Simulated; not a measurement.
# Current across vacuum gaps: Ir(100) / 4.75 Å vacuum / Ir(100) and others, part 2 of 2

Aim: how fast does the conductance fall with the vacuum gap, starting from Ir(100) / 4.75 Å vacuum / Ir(100)?

unnamed code; plane-wave DFT, LDA, PAW files; density and current solved under bias between two reservoirs (Landauer), atoms on ideal sites; PAW set soft_1.

So far, I/V at the lowest positive bias, per cell (G₀): step 2 (gap of 4.75 Å) 0.146.

## (3) Gap of 6.5 Å, plane to plane

The electrodes are moved to 6.5 Å; the physical settings stay.

s

The cell differs from the one that the last finished run ended in (c 64.823 → 66.573 Å).

Input file input.yaml:

```yaml
crystal:
  lattice:
    - [2.7148657757, 0.0, 0.0]
    - [0.0, 2.7148657757, 0.0]
    - [0.0, 0.0, 66.5728]
  atoms:
    - { symbol: Ir, position: [0.0, 0.0, 0.1051480485] }
    - { symbol: Ir, position: [0.5, 0.5, 0.1339841497] }
    - { symbol: Ir, position: [0.0, 0.0, 0.1628202509] }
    - { symbol: Ir, position: [0.5, 0.5, 0.1916563521] }
    - { symbol: Ir, position: [0.0, 0.0, 0.2204924534] }
    - { symbol: Ir, position: [0.5, 0.5, 0.2493285546] }
    - { symbol: Ir, position: [0.0, 0.0, 0.2781646558] }
    - { symbol: Ir, position: [0.5, 0.5, 0.3070007571] }
    - { symbol: Ir, position: [0.0, 0.0, 0.3358368583] }
    - { symbol: Ir, position: [0.5, 0.5, 0.3646729595] }
    - { symbol: Ir, position: [0.0, 0.0, 0.3935090608] }
    - { symbol: Ir, position: [0.5, 0.5, 0.422345162] }
    - { symbol: Ir, position: [0.0, 0.0, 0.4511812632] }
    - { symbol: Ir, position: [0.0, 0.0, 0.5488187368] }
    - { symbol: Ir, position: [0.5, 0.5, 0.577654838] }
    - { symbol: Ir, position: [0.0, 0.0, 0.6064909392] }
    - { symbol: Ir, position: [0.5, 0.5, 0.6353270405] }
    - { symbol: Ir, position: [0.0, 0.0, 0.6641631417] }
    - { symbol: Ir, position: [0.5, 0.5, 0.6929992429] }
    - { symbol: Ir, position: [0.0, 0.0, 0.7218353442] }
    - { symbol: Ir, position: [0.5, 0.5, 0.7506714454] }
    - { symbol: Ir, position: [0.0, 0.0, 0.7795075466] }
    - { symbol: Ir, position: [0.5, 0.5, 0.8083436479] }
    - { symbol: Ir, position: [0.0, 0.0, 0.8371797491] }
    - { symbol: Ir, position: [0.5, 0.5, 0.8660158503] }
    - { symbol: Ir, position: [0.0, 0.0, 0.8948519515] }
kpoints:
  mp_grid: { grid: [7, 7, 1] }
hamiltonian:
  xc: lda
  pseudopotentials: { kind: paw, paw: { folder: soft_1 }, xc_functional: pbe }
scf:
  occupations: { method: fermi_dirac, width: 0.1 }
  max_iter: 80
output:
  current_voltage:
    leads: [[5, 7], [18, 20]]
    bias: [0.6]
    kmesh: [16, 16]
    de: 0.036
    electrode_ends: [12, 13]
  write_potential: true
  write_density: true
  volumetric_format: npy
```

Launch:

```sh
> dft run input.yaml --threads 4 --pin off --max-ram 15360MiB --backend cpu --events-out ev --progress --plain --runs-dir out
```

Numbers of over 12 decimals in the logs are rounded to 6 here.

What it wrote:

```text
[...]
Crystal: 26 atoms, lattice volume = 490.675 Å³
Basis set: ecut = 420 eV, 9763 PW (Γ)
Bands: 266, of which v1, the nominal top of the filled ones, is band 221 counted from 1 (220 counted from 0)
Symmetry: 16 space group operations
[...]
k-points: 10 of 49
[...]
k-point 2: bands = [... 217 lower, 16.8695, 16.9870, 16.9906, 17.0686, 17.0791, 17.0837, 17.0837, 17.1323, ... 41 higher]
  k-point 9: bands = [... 217 lower, 18.5374, 18.5451, 18.5451, 18.5533, 18.5533, 18.5733, 18.5733, 18.6087, ... 41 higher]
--- Current–voltage curve ---
[...]
electrodes : end at 30.04 and 36.54 Å
  density    : 296 bands, filled at a thermal energy of 1.000e-1 eV; current at 300 K
[...]
At 0 V the conductance is 3.5975e-7 S, 4.8809e12 S/m².
[key lines of the parts left out:]
SCF converged after 11 iterations
Free energy (F): -303272.531805 eV
Fermi energy:    17.554043 eV
```

Elapsed: 4.8 min, on 4 threads of Intel Xeon Platinum 8375C at 2.90GHz (Ice Lake), shared host; peak memory 4.2 GiB.

This step gave:

* free energy: -303272.5318 eV
* energy at zero smearing: -303272.1634 eV
* Fermi energy: 17.55 eV
* conductance at 0 V: 4.88e12 S/m²
* conductance at 0 V per cell: 0.004643 G₀
* current at 0.6 V: 2.01e-7 A
* voltage drop at 0.6 V: 0.5970 V
* I/V at the lowest positive bias, per cell: 0.004319 G₀

Cell area 7.370 Å². Current through one cell, I against bias:

| bias (V) | current through one cell, I (nA) |
| --- | --- |
| 0.000 | 0 |
| 0.600 | 201 |

I/V at 0.6 V is 0.004319 G0 per cell, against 0.1459 at 4.75 Å.

## (4) The sweep at 3.25 Å, gap width 3.25 A, plane to plane

The gap changes to 3.25 Å.

g

The cell differs from the one that the last finished run ended in (c 66.573 → 63.323 Å).

input.yaml, the sections that differ from step 3:

```yaml
crystal:
  lattice:
    - [2.7148657757, 0.0, 0.0]
    - [0.0, 2.7148657757, 0.0]
    - [0.0, 0.0, 63.3228]
  atoms:
    - { symbol: Ir, position: [0.0, 0.0, 0.1105447011] }
    - { symbol: Ir, position: [0.5, 0.5, 0.1408607958] }
    - { symbol: Ir, position: [0.0, 0.0, 0.1711768905] }
    - { symbol: Ir, position: [0.5, 0.5, 0.2014929851] }
    - { symbol: Ir, position: [0.0, 0.0, 0.2318090798] }
    - { symbol: Ir, position: [0.5, 0.5, 0.2621251745] }
    - { symbol: Ir, position: [0.0, 0.0, 0.2924412692] }
    - { symbol: Ir, position: [0.5, 0.5, 0.3227573639] }
    - { symbol: Ir, position: [0.0, 0.0, 0.3530734585] }
    - { symbol: Ir, position: [0.5, 0.5, 0.3833895532] }
    - { symbol: Ir, position: [0.0, 0.0, 0.4137056479] }
    - { symbol: Ir, position: [0.5, 0.5, 0.4440217426] }
    - { symbol: Ir, position: [0.0, 0.0, 0.4743378372] }
    - { symbol: Ir, position: [0.0, 0.0, 0.5256621628] }
    - { symbol: Ir, position: [0.5, 0.5, 0.5559782574] }
    - { symbol: Ir, position: [0.0, 0.0, 0.5862943521] }
    - { symbol: Ir, position: [0.5, 0.5, 0.6166104468] }
    - { symbol: Ir, position: [0.0, 0.0, 0.6469265415] }
    - { symbol: Ir, position: [0.5, 0.5, 0.6772426361] }
    - { symbol: Ir, position: [0.0, 0.0, 0.7075587308] }
    - { symbol: Ir, position: [0.5, 0.5, 0.7378748255] }
    - { symbol: Ir, position: [0.0, 0.0, 0.7681909202] }
    - { symbol: Ir, position: [0.5, 0.5, 0.7985070149] }
    - { symbol: Ir, position: [0.0, 0.0, 0.8288231095] }
    - { symbol: Ir, position: [0.5, 0.5, 0.8591392042] }
    - { symbol: Ir, position: [0.0, 0.0, 0.8894552989] }
# kpoints, hamiltonian, scf, output: as in step 3
```

What it wrote:

```text
[...]
Crystal: 26 atoms, lattice volume = 466.720 Å³
Basis set: ecut = 420 eV, 9303 PW (Γ)
Bands: 266, of which v1, the nominal top of the filled ones, is band 221 counted from 1 (220 counted from 0)
Symmetry: 16 space group operations
[...]
k-points: 10 of 49
[...]
k-point 2: bands = [... 217 lower, 18.1359, 18.1509, 18.2105, 18.2243, 18.2544, 18.2792, 18.3273, 18.3288, ... 41 higher]
  k-point 9: bands = [... 217 lower, 19.7371, 19.7459, 19.7460, 19.7597, 19.7597, 19.7635, 19.7647, 19.7975, ... 41 higher]
--- Current–voltage curve ---
[...]
electrodes : end at 30.04 and 33.29 Å
  density    : 293 bands, filled at a thermal energy of 1.000e-1 eV; current at 300 K
[...]
At 0 V the conductance is 5.5214e-5 S, 7.4913e14 S/m².
[key lines of the parts left out:]
SCF converged after 11 iterations
Free energy (F): -303273.532676 eV
Fermi energy:    18.751909 eV
```

The job ended after 4.1 min (4 threads; peak memory 4 GiB).

This step gave:

| Quantity | Value |
| --- | --- |
| free energy | -303273.5327 eV |
| energy at zero smearing | -303273.1549 eV |
| Fermi energy | 18.75 eV |
| conductance at 0 V | 7.49e14 S/m² |
| conductance at 0 V per cell | 0.7126 G₀ |
| current at 0.6 V | 2.78e-5 A |
| voltage drop at 0.6 V | 0.4024 V |
| I/V at the lowest positive bias, per cell | 0.5985 G₀ |

Cell area 7.370 Å². The current through one cell, I by bias:

| bias (V) | current through one cell, I (μA) |
| --- | --- |
| 0.000 | 0 |
| 0.600 | 27.8 |

I/V at 0.6 V is 0.5985 G0 per cell, against 0.004319 at 6.5 Å.

By hand for the two widest gaps: β = ln(0.146/0.00432) / (6.5 − 4.75) Å = 2.01 Å⁻¹, and ħ²β²/8m = 0.9525 eV Å² × β² = 3.85 eV.

## (5) The ladder

Times are for 4 threads of Intel Xeon Platinum 8375C at 2.90GHz (Ice Lake), shared host. The runs compared:

| no. | gap width (A, plane to plane) | I/V at the lowest positive bias, per cell (G₀) | current at 0.6 V (A) | time | memory (GiB) |
| --- | --- | --- | --- | --- | --- |
| 1 | 3.25 | 0.5985 | 2.78e-5 | 4.1 min | 4.0 |
| 2 | 4.75 | 0.1459 | 6.78e-6 | 4.8 min | 4.4 |
| 3 | 6.5 | 0.004319 | 2.01e-7 | 4.8 min | 4.2 |

The runs together. Transmission per spin at 0 V, zone mean against energy, zero at the Fermi level:

| energy (eV) | 3.25 | 4.75 | 6.5 |
| --- | --- | --- | --- |
| -0.288 | 0.574 | 0.215 | 0.00395 |
| -0.252 | 0.598 | 0.230 | 0.00488 |
| -0.216 | 0.591 | 0.227 | 0.00993 |
| -0.180 | 0.631 | 0.225 | 0.00900 |
| -0.144 | 0.612 | 0.211 | 0.00955 |
| -0.108 | 0.648 | 0.216 | 0.0108 |
| -0.072 | 0.661 | 0.224 | 0.00868 |
| -0.036 | 0.670 | 0.183 | 0.00458 |
| 0.000 | 0.721 | 0.169 | 0.00398 |
| 0.036 | 0.754 | 0.150 | 0.00356 |
| 0.072 | 0.762 | 0.175 | 0.00383 |
| 0.108 | 0.747 | 0.160 | 0.00364 |
| 0.144 | 0.735 | 0.165 | 0.00396 |
| 0.180 | 0.740 | 0.163 | 0.00365 |
| 0.216 | 0.747 | 0.176 | 0.00369 |
| 0.252 | 0.759 | 0.199 | 0.00382 |
| 0.288 | 0.750 | 0.150 | 0.00904 |

## (6) Results

- I/V at 0.6 V, gap 3.25 Å: 0.5985 G0 per cell
- I/V at 0.6 V, gap 4.75 Å: 0.1459 G0 per cell
- I/V at 0.6 V, gap 6.5 Å: 0.004319 G0 per cell
- decay constant β over all gaps: 1.53 Å⁻¹
- decay constant β between the two widest gaps: 2.01 Å⁻¹
- apparent barrier ħ²β²/8m from the widest gaps: 3.85 eV

In words: Between the two widest gaps the current (at 0.6 V) falls by a factor of 7.5 per ångström (β = 2.0 Å⁻¹), an apparent barrier of 3.9 eV. The gaps are counted from plane to plane of nuclei. Over all gaps β is 1.5 Å⁻¹, lower, since the current saturates towards contact (0.60 G0 per cell at 3.25 Å). An apparent barrier under the work function is expected while the two surface potentials overlap. At 0.6 V the share of the bias that falls between the cuts in the two leads rises from 67 % at 3.25 Å to 99.5 % at 6.5 Å. On every other k-point the current at 6.5 Å differs by up to 13 % (at 0.6 V), so the mesh isn't converged. Spin-orbit coupling is left out, which matters for Ir.

[Logs are printed without paths, hosts, clocks, repeated set-up lines and the standing remarks that a program may print on its own settings, such as how far it seeks lower states.]

[Hosts, paths, dates, database ids (printed as entryN), source tags and the programs' standing remarks are cut or masked in the printed files.]
